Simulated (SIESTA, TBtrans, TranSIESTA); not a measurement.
# Li chain with one bond drawn out by 0.3 Å: electron transport, first of a series

How does the conductance change along a series of junctions, the first being Li chain with one bond drawn out by 0.3 Å? The current runs along the third cell vector; the first and last atoms are layers of the leads.

Method: PBE, numerical atomic orbitals (DZP), PseudoDojo norm-conserving files converted to PSML; Green functions with half-infinite leads, in the first sound run; inputs show where later runs differ, in SIESTA 5.4.2, TranSIESTA 5.4.2 and TBtrans 5.4.2.

**1. Starting point**

The cell holds 10 atoms: 10 Li. Cell: a = 9.000 Å, b = 9.000 Å, c = 29.800 Å, α = 90.0°, β = 90.0°, γ = 90.0°. Regions: left electrode layer, 3 atoms (3 Li); scattering region, 4 atoms (4 Li); right electrode layer, 3 atoms (3 Li). Vacuum lies along a and b. The structure's axis is c.

Structure file:

```xyz
10
Lattice="9.0000 0.0000 0.0000 0.0000 9.0000 0.0000 0.0000 0.0000 29.8000" Properties=species:S:1:pos:R:3
Li    4.5000    4.5000    1.4750
Li    4.5000    4.5000    4.4250
Li    4.5000    4.5000    7.3750
Li    4.5000    4.5000   10.3250
Li    4.5000    4.5000   13.2750
Li    4.5000    4.5000   16.5250
Li    4.5000    4.5000   19.4750
Li    4.5000    4.5000   22.4250
Li    4.5000    4.5000   25.3750
Li    4.5000    4.5000   28.3250
```

**2. Bulk run of the lead**

First the electrode alone: a periodic run of one principal layer, saved for the self-energies. Its Fermi level is the reference for all that follows.

ELEC.fdf

```
SystemLabel ELEC
NumberOfAtoms 3
NumberOfSpecies 1
%block ChemicalSpeciesLabel
  1 3 Li
%endblock ChemicalSpeciesLabel
LatticeConstant 1.0 Ang
%block LatticeVectors
  9.000000 0.000000 0.000000
  0.000000 9.000000 0.000000
  0.000000 0.000000 8.850000
%endblock LatticeVectors
AtomicCoordinatesFormat Ang
%block AtomicCoordinatesAndAtomicSpecies
  4.500000 4.500000 1.475000 1
  4.500000 4.500000 4.425000 1
  4.500000 4.500000 7.375000 1
%endblock AtomicCoordinatesAndAtomicSpecies
XC.Functional GGA
XC.Authors PBE
PAO.BasisSize DZP
PAO.EnergyShift 0.01 Ry
PAO.SplitNorm 0.15
Mesh.Cutoff 300 Ry
ElectronicTemperature 300 K
Spin non-polarized
MaxSCFIterations 200
SCF.MustConverge true
SCF.DM.Tolerance 0.0001
SCF.H.Tolerance 0.001 eV
SCF.Mixer.Method Pulay
SCF.Mixer.Weight 0.1
SCF.Mixer.History 10
WriteMullikenPop 1
PAO.Polarization.NonPerturbative true
%block kgrid.MonkhorstPack
  1 0 0 0.0
  0 1 0 0.0
  0 0 34 0.0
%endblock kgrid.MonkhorstPack
Diag.ParallelOverK true
TS.HS.Save true
```

The run is started by

```sh
> OMP_NUM_THREADS=1 mpirun -n 2 siesta ELEC.fdf > s0.lead.out
```

What it wrote:

```text
[set-up: chosen lines alone; mixer, timer, moment and ruler lines and repeats of a warning are left out throughout]
                           *  WELCOME TO SIESTA  *
reinit: Reading from file ELEC.fdf
reinit: System Label: ELEC
Semicore shell(s) with  2 electrons included in the valence for Li
%block PAO.Basis                 # Define Basis set
# WARNING: This information might be incomplete!
Li                    3                    # Species label, number of l-shells
 n=1   0   1                         # n, l, Nzeta
   2.447
   1.000
 n=2   0   2                         # n, l, Nzeta
   8.986      6.783
   1.000      1.000
 n=2   1   1                         # n, l, Nzeta
   8.986
   1.000
%endblock PAO.Basis
siesta: System type = bulk
initatomlists: Number of atoms, orbitals, and projectors:      3    18    24
redata: Spin configuration                          = none
redata: Mesh Cutoff                                 =   300.0000 Ry
redata: Max. number of SCF Iter                     =      200
Total number of electrons:     9.000000
siesta: k-grid: Number of k-points = 18
Attempting to read DM from file... Failed...
InitMesh: MESH = 96 x 96 x 96 = 884736
InitMesh: Mesh cutoff (required, used) =   300.000   314.456 Ry
[...]
iscf     Eharris(eV)        E_KS(eV)     FreeEng(eV)     dDmax    Ef(eV) dHmax(eV)
   scf:    1     -584.831377     -584.169948     -584.174345  0.687006 -3.631096  0.325367
   scf:    2     -584.170053     -584.170001     -584.174397  0.000983 -3.605451  0.290753
   scf:    3     -584.170430     -584.170219     -584.174610  0.008578 -3.385105  0.006179
   scf:    4     -584.170216     -584.170217     -584.174611  0.000112 -3.385257  0.001193
   scf:    5     -584.170218     -584.170218     -584.174611  0.000023 -3.384618  0.000297
SCF Convergence by DM+H criterion
max |DM_out - DM_in|         :     0.0000228470
max |H_out - H_in|      (eV) :     0.0002968947
SCF cycle converged after 5 iterations
[...]
siesta: E_KS(eV) =             -584.1702
[...]
Max    0.000000    constrained
[...]
siesta: Final energy (eV):
siesta:  Band Struct. =    -320.157019
siesta:       Kinetic =     422.618646
siesta:       Hartree =     266.096649
siesta:         Edftu =       0.000000
siesta:       Eso     =       0.000000
siesta:    Ext. field =       0.000000
siesta:         Exch. =    -125.861397
siesta:         Corr. =      -6.284397
siesta:     Bulk bias =       0.000000
siesta:   Exch.-corr. =    -132.145794
siesta:  Ion-electron =   -1105.179674
siesta:       Ion-ion =     -35.560045
siesta:       Ekinion =       0.000000
siesta: D3 dispersion =       0.000000
siesta:         Total =    -584.170218
siesta:         Fermi =      -3.384618
[...]
WARNING: BASIS_ENTHALPY and BASIS_HARRIS_ENTHALPY files are deprecated. They will be removed in future releases.
[...]
Mulliken Atomic Populations:
Atom #   charge [q] valence [e]  Species
     1    -0.000000    3.000000  Li
     2     0.000000    3.000000  Li
     3     0.000000    3.000000  Li
--------------------
 Total    -0.000000
[...]
Job completed
Job completed
```

It took 11 s on 2 MPI ranks of Intel Xeon Platinum 8259CL at 2.50GHz (Skylake/Cascade Lake), shared host; peak memory 0.47 GiB.

Numbers from this step:

```yaml
free_energy: -584.1746 eV
fermi_energy: -3.385 eV
orbitals: 18
largest_coupling_past_the_next_principal_layer: 0 eV
```

SIESTA lists orbital radii in bohr. The longest on the lead's atoms, 8.99 bohr, is 4.76 Å, so two such orbitals overlap up to 9.51 Å; the nearest atoms of layers two apart are 11.80 Å apart. The projectors of the pseudopotentials let the Hamiltonian reach a little farther than the overlap.

The open system couples each principal layer to its neighbours alone. The stored Hamiltonian has no element past the next layer.

**3. The junction at zero bias, case stretch 0.3 Å**

This step: PBE, numerical atomic orbitals (DZP), PseudoDojo norm-conserving files converted to PSML; open system by non-equilibrium Green functions (TranSIESTA 5.4.2).

The scattering region is made self-consistent with the leads attached; the density comes from a contour in the complex plane, and the charge is free to flow in or out.

DEV.fdf

```
SystemLabel DEV
NumberOfAtoms 10
NumberOfSpecies 1
%block ChemicalSpeciesLabel
  1 3 Li
%endblock ChemicalSpeciesLabel
LatticeConstant 1.0 Ang
%block LatticeVectors
  9.000000 0.000000 0.000000
  0.000000 9.000000 0.000000
  0.000000 0.000000 29.800000
%endblock LatticeVectors
AtomicCoordinatesFormat Ang
%block AtomicCoordinatesAndAtomicSpecies
  4.500000 4.500000 1.475000 1
  4.500000 4.500000 4.425000 1
  4.500000 4.500000 7.375000 1
  4.500000 4.500000 10.325000 1
  4.500000 4.500000 13.275000 1
  4.500000 4.500000 16.525000 1
  4.500000 4.500000 19.475000 1
  4.500000 4.500000 22.425000 1
  4.500000 4.500000 25.375000 1
  4.500000 4.500000 28.325000 1
%endblock AtomicCoordinatesAndAtomicSpecies
XC.Functional GGA
XC.Authors PBE
PAO.BasisSize DZP
PAO.EnergyShift 0.01 Ry
PAO.SplitNorm 0.15
Mesh.Cutoff 300 Ry
ElectronicTemperature 300 K
Spin non-polarized
MaxSCFIterations 200
SCF.MustConverge true
SCF.DM.Tolerance 0.002
SCF.H.Tolerance 0.03 eV
TS.SCF.DM.Tolerance 0.0001
TS.SCF.H.Tolerance 2.205e-04 Ry
SCF.Mixer.Method Pulay
SCF.Mixer.Weight 0.1
SCF.Mixer.History 10
WriteMullikenPop 1
PAO.Polarization.NonPerturbative true
%block kgrid.MonkhorstPack
  1 0 0 0.0
  0 1 0 0.0
  0 0 6 0.0
%endblock kgrid.MonkhorstPack
%block TS.Elecs
  Left
  Right
%endblock TS.Elecs
%block TS.Elec.Left
  HS ELEC.TSHS
  chemical-potential Left
  semi-inf-direction -A3
  electrode-position 1
  bulk true
  Eta 0.0001 eV
  Out-of-core true
  tbt.Out-of-core false
%endblock TS.Elec.Left
%block TS.Elec.Right
  HS ELEC.TSHS
  chemical-potential Right
  semi-inf-direction +A3
  electrode-position end -1
  bulk true
  Eta 0.0001 eV
  Out-of-core true
  tbt.Out-of-core false
%endblock TS.Elec.Right
%block TS.ChemPots
  Left
  Right
%endblock TS.ChemPots
%block TS.ChemPot.Left
  mu V/2
  contour.eq
    begin
      C-Left
      T-Left
    end
%endblock TS.ChemPot.Left
%block TS.Contour.C-Left
  part circle
  from -70.0 eV + V/2 to -10 kT + V/2
  points 40
  method g-legendre
%endblock TS.Contour.C-Left
%block TS.Contour.T-Left
  part tail
  from prev to inf
  points 10
  method g-fermi
%endblock TS.Contour.T-Left
%block TS.ChemPot.Right
  mu -V/2
  contour.eq
    begin
      C-Right
      T-Right
    end
%endblock TS.ChemPot.Right
%block TS.Contour.C-Right
  part circle
  from -70.0 eV - V/2 to -10 kT - V/2
  points 40
  method g-legendre
%endblock TS.Contour.C-Right
%block TS.Contour.T-Right
  part tail
  from prev to inf
  points 10
  method g-fermi
%endblock TS.Contour.T-Right
TS.Elecs.Neglect.Principal true
TS.Contours.Eq.Pole 2.5 eV
%block TS.Contours.nEq
  neq
%endblock TS.Contours.nEq
%block TS.Contour.nEq.neq
  part line
  from -|V|/2 - 5 kT to |V|/2 + 5 kT
  delta 0.02 eV
  method mid-rule
%endblock TS.Contour.nEq.neq
SaveElectrostaticPotential true
DM.UseSaveDM true
SolutionMethod transiesta
TS.Voltage 0 eV
TS.SCF.dQ.Converge false
TS.Contours.nEq.Eta 0.005 eV
```

The run is started by

```sh
> OMP_NUM_THREADS=1 mpirun -n 2 siesta DEV.fdf > s0.scf0.out
```

What it wrote:

```text
[set-up: chosen lines alone; mixer, timer, moment and ruler lines and repeats of a warning are left out throughout]
                           *  WELCOME TO SIESTA  *
reinit: Reading from file DEV.fdf
reinit: System Label: DEV
Semicore shell(s) with  2 electrons included in the valence for Li
# WARNING: This information might be incomplete!
siesta: System type = bulk
initatomlists: Number of atoms, orbitals, and projectors:     10    60    80
redata: Spin configuration                          = none
redata: Mesh Cutoff                                 =   300.0000 Ry
redata: Max. number of SCF Iter                     =      200
Total number of electrons:    30.000000
siesta: k-grid: Number of k-points = 4
ts: Voltage                                         =    0.0000 Volts
ts: Electronic temperature                          =  300.000000 K
ts: Solution method                                 =    BTD
ts:           >> Electrodes <<
ts: >> Left
ts:   Semi-infinite direction for electrode         = negative wrt. E3
ts:   Chemical shift                                =    0.000000 eV
ts:   Electronic temperature                        =  300.000000 K
ts:   Bulk H, S in electrode region                 =    T
ts: >> Right
ts:   Semi-infinite direction for electrode         = positive wrt. E3
ts:   Chemical shift                                =    0.000000 eV
ts:   Electronic temperature                        =  300.000000 K
ts:   Bulk H, S in electrode region                 =    T
ts:            >> Residual contour <<
ts:    Number of poles                              =   16
ts:          >> Equilibrium contour <<
 Left principal cell is perfect!
 Right principal cell is perfect!
Attempting to read DM, EDM from TSDE file... Failed...
Attempting to read DM from file... Failed...
transiesta: Initialization run using siesta
InitMesh: MESH = 96 x 96 x 320 = 2949120
InitMesh: Mesh cutoff (required, used) =   300.000   314.456 Ry
[...]
iscf     Eharris(eV)        E_KS(eV)     FreeEng(eV)     dDmax    Ef(eV) dHmax(eV)
   scf:    1    -1949.413338    -1947.136707    -1947.150731  0.690178 -3.611459  1.060716
   scf:    2    -1947.152226    -1947.184170    -1947.199004  0.014250 -3.629317  0.866658
   scf:    3    -1947.201566    -1947.194694    -1947.209662  0.002247 -3.608822  0.551120
   scf:    4    -1947.202026    -1947.201828    -1947.217392  0.010025 -3.538811  0.224960
   scf:    5    -1947.197502    -1947.200369    -1947.216045  0.005143 -3.450829  0.139852
   scf:    6    -1947.203137    -1947.202577    -1947.218079  0.005185 -3.415470  0.034012
   scf:    7    -1947.202684    -1947.202659    -1947.218158  0.000376 -3.413385  0.006431
SCF Convergence by DM+H criterion
max |DM_out - DM_in|         :     0.0003755730
max |H_out - H_in|      (eV) :     0.0064309447
SCF cycle converged after 7 iterations
[...]
*  WELCOME TO TRANSIESTA  *
[...]
transiesta: Charge distribution, target =     30.00000
Total charge                  [Q]  :     30.00000
Device                        [D]  :     11.48785
Left                          [E1] :     8.48625
Left                 / device [C1] :     0.51104
Right                         [E2] :     8.48625
Right                / device [C2] :     0.51104
Other                         [O]  :      0.51756
Excess charge                [dQ]  :  0.00000E+00
ts-q:         D        E1        C1        E2        C2         dQ
ts-q:    11.489     8.486     0.510     8.486     0.510 -0.760E-03
[...]
iscf     Eharris(eV)        E_KS(eV)     FreeEng(eV)     dDmax    Ef(eV) dHmax(eV)
ts-scf:    1    -2031.785032    -2031.773587    -2031.773587  0.002472 -3.413385  0.026188
ts-q:    11.494     8.486     0.510     8.486     0.510  0.364E-02
ts-scf:    2    -2031.803120    -2031.788297    -2031.788297  0.000346 -3.413385  0.013808
ts-q:    11.492     8.486     0.510     8.486     0.510  0.136E-02
ts-scf:    3    -2031.771636    -2031.780011    -2031.780011  0.000282 -3.413385  0.004909
ts-q:    11.491     8.486     0.510     8.486     0.510  0.518E-03
ts-scf:    4    -2031.772679    -2031.776362    -2031.776362  0.000259 -3.413385  0.000567
ts-q:    11.491     8.486     0.510     8.486     0.510  0.503E-03
ts-scf:    5    -2031.775991    -2031.776177    -2031.776177  0.000023 -3.413385  0.000227
SCF Convergence by DM+H criterion
max |DM_out - DM_in|         :     0.0000225372
max |H_out - H_in|      (eV) :     0.0002270996
     Q(TS) - Q(dev)          :     0.0005032411
SCF cycle converged after 5 iterations
[...]
siesta: E_KS(eV) =            -1947.2168
[...]
Max    0.144765    constrained
[...]
Max    0.144765    constrained
[...]
transiesta: Charge distribution, target =     30.00000
Total charge                  [Q]  :     30.00050
Device                        [D]  :     11.49128
Left                          [E1] :     8.48625
Left                 / device [C1] :     0.50958
Right                         [E2] :     8.48625
Right                / device [C2] :     0.50958
Other                         [O]  :      0.51756
Excess charge                [dQ]  :  5.03241E-04
[...]
siesta: Final energy (eV):
siesta:  Band Struct. =   -1068.376369
siesta:       Kinetic =    1408.055303
siesta:       Hartree =     883.136577
siesta:         Edftu =       0.000000
siesta:       Eso     =       0.000000
siesta:    Ext. field =       0.000000
siesta:         Exch. =    -419.354606
siesta:         Corr. =     -20.932481
siesta:     Bulk bias =       0.000000
siesta:   Exch.-corr. =    -440.287087
siesta:  Ion-electron =   -3676.995303
siesta:       Ion-ion =    -121.126245
siesta:       Ekinion =       0.000000
siesta: D3 dispersion =       0.000000
siesta:         Total =   -1947.216756
ts:         E-dN  =       0.000000
ts:     Band Stru =    -429.448940
ts:       Kinetic =     563.336394
ts:      Ion-elec =   -2916.835815
ts:         Total =   -2031.776177
siesta:         Fermi =      -3.413385
siesta: Atomic forces (eV/Ang):
siesta:      1   -0.000000   -0.000000   -0.010579
siesta:      2    0.000000    0.000000    0.013246
siesta:      3   -0.000000    0.000000   -0.010594
siesta:      4   -0.000000   -0.000000    0.011763
siesta:      5    0.000000   -0.000000    0.144765
siesta:      6   -0.000000   -0.000000   -0.144765
siesta:      7    0.000000   -0.000000   -0.011763
siesta:      8    0.000000   -0.000000    0.010594
siesta:      9    0.000000    0.000000   -0.013246
siesta:     10    0.000000   -0.000000    0.010579
siesta: ----------------------------------------
siesta:    Tot    0.000000   -0.000000    0.000000
[...]
WARNING: BASIS_ENTHALPY and BASIS_HARRIS_ENTHALPY files are deprecated. They will be removed in future releases.
[...]
Mulliken Atomic Populations:
Atom #   charge [q] valence [e]  Species
     1    -0.000318    3.000318  Li
     2     0.000280    2.999720  Li
     3     0.000215    2.999785  Li
     4     0.011260    2.988740  Li
     5    -0.011689    3.011689  Li
     6    -0.011689    3.011689  Li
     7     0.011260    2.988740  Li
     8     0.000215    2.999785  Li
     9     0.000280    2.999720  Li
    10    -0.000318    3.000318  Li
--------------------
 Total    -0.000503
dhscf: Vacuum level (max, mean) =   -0.098496   -0.110539 eV
[...]
Job completed
Job completed
```

Run time: 62 s. Hardware: 2 MPI ranks; peak memory 0.76 GiB.

Numbers from this step:

```
orbitals                         : 60
excess charge of the open region : 5.03e-4 e
```

The open region is not held to a fixed charge; it ends 5.0e-4 electron over neutrality, which is small.

[end of part 1 of 3]

[Logs are printed without paths, hosts, clocks, repeated set-up lines and the standing remarks that a program may print on its own settings, such as how far it seeks lower states.]

[Hosts, paths, dates, database ids (printed as entryN), source tags and the programs' standing remarks are cut or masked in the printed files.]

[The hand estimate by Mott's formula is printed only where it lies within 25 % of the full integral.]
